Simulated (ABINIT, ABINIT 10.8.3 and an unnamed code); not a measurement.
## Sr2AlSbO6 (Fm-3m): Bethe-Salpeter spectra with ABINIT

Wanted: excitons and ε₂ of Sr2AlSbO6 (Fm-3m), with cost.

Main program and level: ABINIT 10.8.3 and the unnamed code; LDA and many-body steps on it, plane waves.

Report form: the programs' logs are mostly left out.

**1. The structure**

It takes space group Fm-3m (No. 225, cubic). Conventional cell: a = 7.857 Å, b = 7.857 Å, c = 7.857 Å, α = 90.00°, β = 90.00°, γ = 90.00°. Sr has 12 O at 2.78 Å nearest. Al has 6 O at 1.93 Å nearest. Sb has 6 O at 2.00 Å nearest. Nearest to O lie 1 Al at 1.93 Å and 1 Sb at 2.00 Å and 4 Sr at 2.78 Å. Farther neighbours and most contacts between anions are not listed.

The cell and positions are those that the Materials Project relaxed with its own functionals (PBE, PBE+U or r2SCAN), kept fixed. Spin-orbit coupling is left out unless a step names it.

**2. Empty states on the mesh, 2×2×2 mesh, 110 bands**

This step: ABINIT 10.8.3; DFT, LDA, plane waves, norm-conserving pseudopotentials.

The sums over transitions need many empty states on a uniform mesh; this step solves for them.

File run.abi:

```
acell 3*1.0 Angstrom
rprim 
  0.000000000000 3.928638000000 3.928638000000
  3.928638000000 0.000000000000 3.928638000000
  3.928638000000 3.928638000000 0.000000000000
ntypat 4
znucl 38 13 51 8
natom 10
typat 1 1 2 3 4 4 4 4 4 4
xred 
  0.250000000000 0.250000000000 0.250000000000
  0.750000000000 0.750000000000 0.750000000000
  0.000000000000 0.000000000000 0.000000000000
  0.500000000000 0.500000000000 0.500000000000
  0.753917000000 0.246083000000 0.246083000000
  0.246083000000 0.753917000000 0.753917000000
  0.246083000000 0.753917000000 0.246083000000
  0.753917000000 0.246083000000 0.753917000000
  0.246083000000 0.246083000000 0.753917000000
  0.753917000000 0.753917000000 0.246083000000
pp_dirpath "pseudos"
pseudos "Sr.upf, Al.upf, Sb.upf, O.upf"
ecut 42
ngkpt 2 2 2
nshiftk 1
shiftk 0 0 0
kptopt 1
chksymbreak 0
iscf -2
irdden 1
istwfk *1
nband 110
nbdbuf 10
tolwfr 1e-09
nstep 60
prtvol 0
indata_prefix "in"
outdata_prefix "out"
tmpdata_prefix "tmp"
```

Run with:

```
$ OMP_NUM_THREADS=1 mpirun -n 4 abinit run.abi > log
```

This step gave:

```yaml
gap: 1.771 eV
k_of_the_valence_top: 0, 0, 0
k_of_the_conduction_bottom: 0, 0, 0
least_direct_gap: 1.771 eV
k_points_computed: 3
lowest_point_of_the_top_converged_band_above_the_valence_top: 29.13 eV
```

On this mesh the gap is 1.771 eV.

The density comes from a self-consistent run that is not shown.

**3. Screening, 2×2×2 mesh, 100 bands, screening to 98 eV**

The RPA dielectric matrix is built and inverted for each q.

This step: RPA screening on LDA, plane waves, norm-conserving pseudopotentials.

run.abi: that of step 2 with these lines changed.

```diff
@@ -28,10 +28,11 @@
 chksymbreak 0
-iscf -2
-irdden 1
 istwfk *1
-nband 110
-nbdbuf 10
-tolwfr 1e-09
-nstep 60
-prtvol 0
+occopt 1
+irdwfk 1
+optdriver 3
+nband 100
+ecuteps 3.6
+inclvkb 2
+awtr 1
+symchi 1
 indata_prefix "in"
```

Numbers from this step:

```
ε∞ with local fields, on this mesh, along the program's q direction : 4.928
the same without local fields                                       : 5.295
plasma frequency                                                    : 30.53 eV
plane waves in the screening matrix                                 : 283
```

Local fields lower ε∞ by 7 %. On a Γ-centred mesh this coarse the value itself is usually too large, while a short band sum pulls it down.

**4. Self-energy, 2×2×2 mesh, 100 bands, screening to 98 eV**

The self-energy is evaluated for the states that the input lists, and the levels follow from it, in one-shot runs by the linearised quasiparticle equation.

This step: G0W0 on LDA, plane waves, norm-conserving pseudopotentials.

run.abi: that of step 3 with these lines changed.

```diff
@@ -31,8 +31,15 @@
 irdwfk 1
-optdriver 3
+optdriver 4
 nband 100
+gwcalctyp 0
+ecutsigx 42
+symsigma 1
+nkptgw 1
+kptgw 
+  0.0000000000 0.0000000000 0.0000000000
+bdgw 
+  39 44
 ecuteps 3.6
-inclvkb 2
-awtr 1
-symchi 1
+irdscr 1
+ppmodel 1
 indata_prefix "in"
```

Numbers from this step:

| Quantity | Value |
| --- | --- |
| G0W0 gap on the points computed | 3.947 eV |
| starting gap on the mesh | 1.771 eV |
| k of the valence top | 0, 0, 0 |
| k of the conduction bottom | 0, 0, 0 |
| least direct G0W0 gap on the computed points | 3.947 eV |

The gap on the mesh goes from 1.77 eV to 3.95 eV, a correction of +2.18 eV.

The gap opens by 2.176 eV; the next steps shift the empty bands rigidly by 2.176 eV.

**5. Excitons**

Light makes an electron and a hole together. The Bethe-Salpeter equation adds their screened attraction and their exchange, in a window of bands around the gap.

This step: Bethe-Salpeter equation on LDA with a scissors shift, plane waves, norm-conserving pseudopotentials.

run.abi: that of step 4 with these lines changed.

```diff
@@ -31,15 +31,17 @@
 irdwfk 1
-optdriver 4
-nband 100
-gwcalctyp 0
-ecutsigx 42
-symsigma 1
-nkptgw 1
-kptgw 
-  0.0000000000 0.0000000000 0.0000000000
-bdgw 
-  39 44
+optdriver 99
+bs_calctype 1
+mbpt_sciss 2.176 eV
+bs_loband 26
+nband 48
+bs_exchange_term 1
+bs_coulomb_term 11
+bs_coupling 0
+bs_algorithm 1
+bs_freq_mesh 0 10 0.1 eV
+zcut 0.15 eV
 ecuteps 3.6
+ecutwfn 21
+inclvkb 2
 irdscr 1
-ppmodel 1
 indata_prefix "in"
```

This step gave:

- direct gap of the transition levels: 3.947 eV
- transitions in the window: 896
- first strong exciton (over a fiftieth of the strongest listed): 4.005 eV
- lowest state: 3.197 eV
- binding of the lowest state below the direct gap: 0.7496 eV
- Coulomb term of one mesh cell: 0.8382 eV

The binding is 0.89 times the screened Coulomb term of one mesh cell (0.84 eV), so it is not shown settled.

The lowest state lies at 3.197 eV, 0.750 eV under the direct gap.

Lines within 3 meV are set at the lowest of them, and the highest group, which the list may cut short, is left out. Exciton lines, with heights relative to the strongest:

```
position (eV)  lines merged  oscillator strength, relative
        3.197             3                            0.1
        4.005             3                            100
        4.395             3                            0.0
        4.992             1                            0.0
        4.995             1                            0.0
        5.503             2                            0.0
        5.583             1                            0.0
        5.845             1                            0.0
```

Mean over the three Cartesian directions of q; broadening 0.15 eV; transition window only. Limits: finite bands, cutoff and mesh; no spin-orbit coupling; coarse k mesh; exciton not shown settled in the k mesh. The ε₂ by photon energy; read off at these points:

```
photon energy (eV)      BSE  no electron-hole interaction  Kohn-Sham, no shift
              0.00        0                             0                    0
              0.30  0.00633                       0.00363               0.0165
              0.50   0.0107                        0.0061               0.0286
              0.80   0.0177                        0.0100               0.0506
              1.10   0.0258                        0.0143               0.0820
              1.40   0.0355                        0.0191                0.134
              1.60   0.0433                        0.0227                0.194
              1.90   0.0583                        0.0291                0.391
              2.20   0.0796                        0.0370                 1.13
              2.40   0.0997                        0.0436                 3.46
              2.70    0.146                        0.0565                 4.32
              3.00    0.237                        0.0752                0.886
              3.20    0.357                        0.0931                0.490
              3.50    0.807                         0.136                0.311
              3.80     3.34                         0.220                0.291
              4.00     9.50                         0.334                0.342
              4.10     6.83                         0.432                0.397
              4.30     2.02                         0.828                0.647
              4.60    0.666                          4.06                 2.82
              4.90    0.402                          3.70                 1.64
              5.10    0.363                          1.22                0.957
              5.40    0.443                         0.473                 1.59
              5.70     1.01                         0.313                 6.03
              5.90     2.94                         0.294                 2.44
              6.00     3.61                         0.302                 1.76
              6.20     1.44                         0.359                 1.58
              6.50    0.839                         0.708                 3.43
              6.80     1.58                          3.21                 4.36
              7.00     4.42                          2.44                 7.83
              7.10     7.19                          1.48                 6.08
              7.30     3.84                         0.950                  5.2
              7.60     2.59                          1.77                 7.50
              7.80     3.94                          5.19                 5.78
              8.10     5.02                          2.21                 4.97
              8.30     9.07                          1.54                 4.05
              8.40     7.99                          1.64                 3.39
              8.60     4.58                          3.17                 3.09
              8.90     4.51                          3.24                 2.45
              9.10     5.95                          7.67                 1.99
              9.20     4.80                          7.43                 2.57
              9.50     3.54                          5.32                 5.69
              9.70     2.73                          7.50                 4.94
             10.00     1.99                          5.95                 3.37
```

**6. Triplet (no exchange term)**

run.abi: that of step 5 with these lines changed.

```diff
@@ -34,5 +34,5 @@
 mbpt_sciss 2.176 eV
-bs_loband 26
-nband 48
-bs_exchange_term 1
+bs_loband 28
+nband 43
+bs_exchange_term 0
 bs_coulomb_term 11
@@ -40,3 +40,3 @@
 bs_algorithm 1
-bs_freq_mesh 0 10 0.1 eV
+bs_freq_mesh 0 8 0.05 eV
 zcut 0.15 eV
```

The lowest triplet lies at 3.150 eV; without spin-orbit coupling triplets are dark, so no spectrum is read.

**7. Beyond Tamm-Dancoff**

run.abi: that of step 6 with these lines changed.

```diff
@@ -36,5 +36,5 @@
 nband 43
-bs_exchange_term 0
+bs_exchange_term 1
 bs_coulomb_term 11
-bs_coupling 0
+bs_coupling 1
 bs_algorithm 1
```

This step gave:

```yaml
direct_gap_of_the_transition_levels: 3.947 eV
transitions_in_the_window: 224
lowest_state: 3.2 eV
binding_of_the_lowest_state_below_the_direct_gap: 0.7470 eV
coulomb_term_of_one_mesh_cell: 0.8382 eV
```

The binding is 0.89 times the screened Coulomb term of one mesh cell (0.84 eV), so it is not shown settled.

The lowest state lies at 3.200 eV, 0.747 eV under the direct gap.

Mean over the three Cartesian directions of q; broadening 0.15 eV; transition window only. Limits: finite bands, cutoff and mesh; no spin-orbit coupling; coarse k mesh; exciton not shown settled in the k mesh. ε₂ against photon energy; read off at these points:

```
photon energy (eV)      BSE  no electron-hole interaction  Kohn-Sham, no shift
              0.00        0                             0                    0
              0.20  0.00307                       0.00177              0.00943
              0.40  0.00617                       0.00357               0.0195
              0.60  0.00947                       0.00540               0.0309
              0.80    0.013                       0.00733               0.0447
              1.00   0.0170                       0.00947               0.0626
              1.20   0.0215                        0.0118               0.0871
              1.40   0.0267                        0.0143                0.123
              1.60   0.0330                        0.0171                0.182
              1.80   0.0407                        0.0205                0.287
              2.00   0.0505                        0.0243                0.509
              2.20   0.0632                        0.0290                 1.11
              2.40   0.0806                        0.0346                 3.43
              2.55   0.0982                        0.0398                 7.56
              2.60    0.105                        0.0418                 7.30
              2.80    0.143                        0.0509                 2.26
              3.00    0.203                        0.0630                0.853
              3.20    0.313                        0.0797                0.453
              3.40    0.524                         0.104                0.302
              3.60     1.07                         0.141                0.242
              3.80     3.04                         0.202                0.233
              4.00     8.90                         0.315                0.272
              4.20     3.44                         0.560                0.405
              4.40     1.18                          1.25                0.841
              4.60    0.586                          4.03                 2.69
              4.75    0.408                          7.64                 3.37
              4.80    0.371                          6.69                 2.60
              5.00    0.285                          1.97                0.868
              5.20    0.261                         0.785                0.520
              5.40    0.303                         0.432                0.601
              5.60    0.478                         0.296                 1.41
              5.80     1.18                         0.243                 1.13
              6.00     2.98                         0.239                0.642
              6.20     1.15                         0.286                0.735
              6.40    0.473                         0.437                 1.51
              6.60    0.317                         0.949                 1.72
              6.80    0.323                          3.07                 3.37
              6.85    0.349                          3.69                 4.54
              6.95    0.454                          3.02                 6.61
              7.00    0.552                          2.25                 6.09
              7.20     1.04                         0.792                 1.92
              7.40    0.649                         0.513                0.755
              7.60    0.810                         0.646                0.398
              7.80     1.25                          1.55                0.255
```

**8. RPA with local fields (no direct term)**

run.abi: that of step 7 with these lines changed.

```diff
@@ -34,9 +34,9 @@
 mbpt_sciss 2.176 eV
-bs_loband 28
-nband 43
+bs_loband 26
+nband 48
 bs_exchange_term 1
-bs_coulomb_term 11
-bs_coupling 1
-bs_algorithm 1
-bs_freq_mesh 0 8 0.05 eV
+bs_coulomb_term 0
+bs_coupling 0
+bs_algorithm 2
+bs_freq_mesh 0 10 0.1 eV
 zcut 0.15 eV
@@ -46,2 +46,4 @@
 irdscr 1
+bs_haydock_niter 300
+bs_haydock_tol -0.02 0
 indata_prefix "in"
```

Numbers from this step:

* direct gap of the transition levels: 3.947 eV
* transitions in the window: 896

**9. Dielectric constant by perturbation theory**

This step: unnamed code; DFT, LDA, linear response to an electric field, plane waves, PAW.

The response to a uniform field gives ε∞, a yardstick for the screening that GW builds on its mesh.

File input.yaml:

```yaml
crystal:
  lattice:
    - [0.0, 3.928638, 3.928638]
    - [3.928638, 0.0, 3.928638]
    - [3.928638, 3.928638, 0.0]
  atoms:
    - { symbol: Sr, position: [0.25, 0.25, 0.25] }
    - { symbol: Sr, position: [0.75, 0.75, 0.75] }
    - { symbol: Al, position: [0.0, 0.0, 0.0] }
    - { symbol: Sb, position: [0.5, 0.5, 0.5] }
    - { symbol: O, position: [0.753917, 0.246083, 0.246083] }
    - { symbol: O, position: [0.246083, 0.753917, 0.753917] }
    - { symbol: O, position: [0.246083, 0.753917, 0.246083] }
    - { symbol: O, position: [0.753917, 0.246083, 0.753917] }
    - { symbol: O, position: [0.246083, 0.246083, 0.753917] }
    - { symbol: O, position: [0.753917, 0.753917, 0.246083] }
kpoints:
  mp_grid: { grid: [6, 6, 6] }
hamiltonian:
  xc: lda
scf:
  occupations: { method: fixed }
dielectric: {}
```

Run with:

```
$ dft run input.yaml --threads 4 --pin off --max-ram 7372MiB --backend cpu --events-out ev --progress --plain --runs-dir out
```

It took 44 s on 4 threads; peak memory 1.1 GiB.

The field response gives a mean ε∞ of 4.08, which the model screening below takes as its input.

(Continued in part 2 of 2.)

[Paths, hosts, dates, memory and timing lines, banners, echoed tables and standing remarks are left out of the program output.]

[Logs are printed without paths, hosts, clocks, repeated set-up lines and the standing remarks that a program may print on its own settings, such as how far it seeks lower states.]

[Runs of the session that timed out or met a known fault of the program may be left out.]

[Hosts, paths, dates, database ids (printed as entryN), source tags and the programs' standing remarks are cut or masked in the printed files.]

[G0W0 gaps are taken among the corrected bands and points alone; a level outside them can change the order at an edge.]

[Where the unnamed code stands beside ABINIT at settings called matched, ABINIT's density can come from a denser mesh and the files from another edition; pairs whose starting gaps differed by over 0.03 eV were left out, so agreement reads better than it is.]
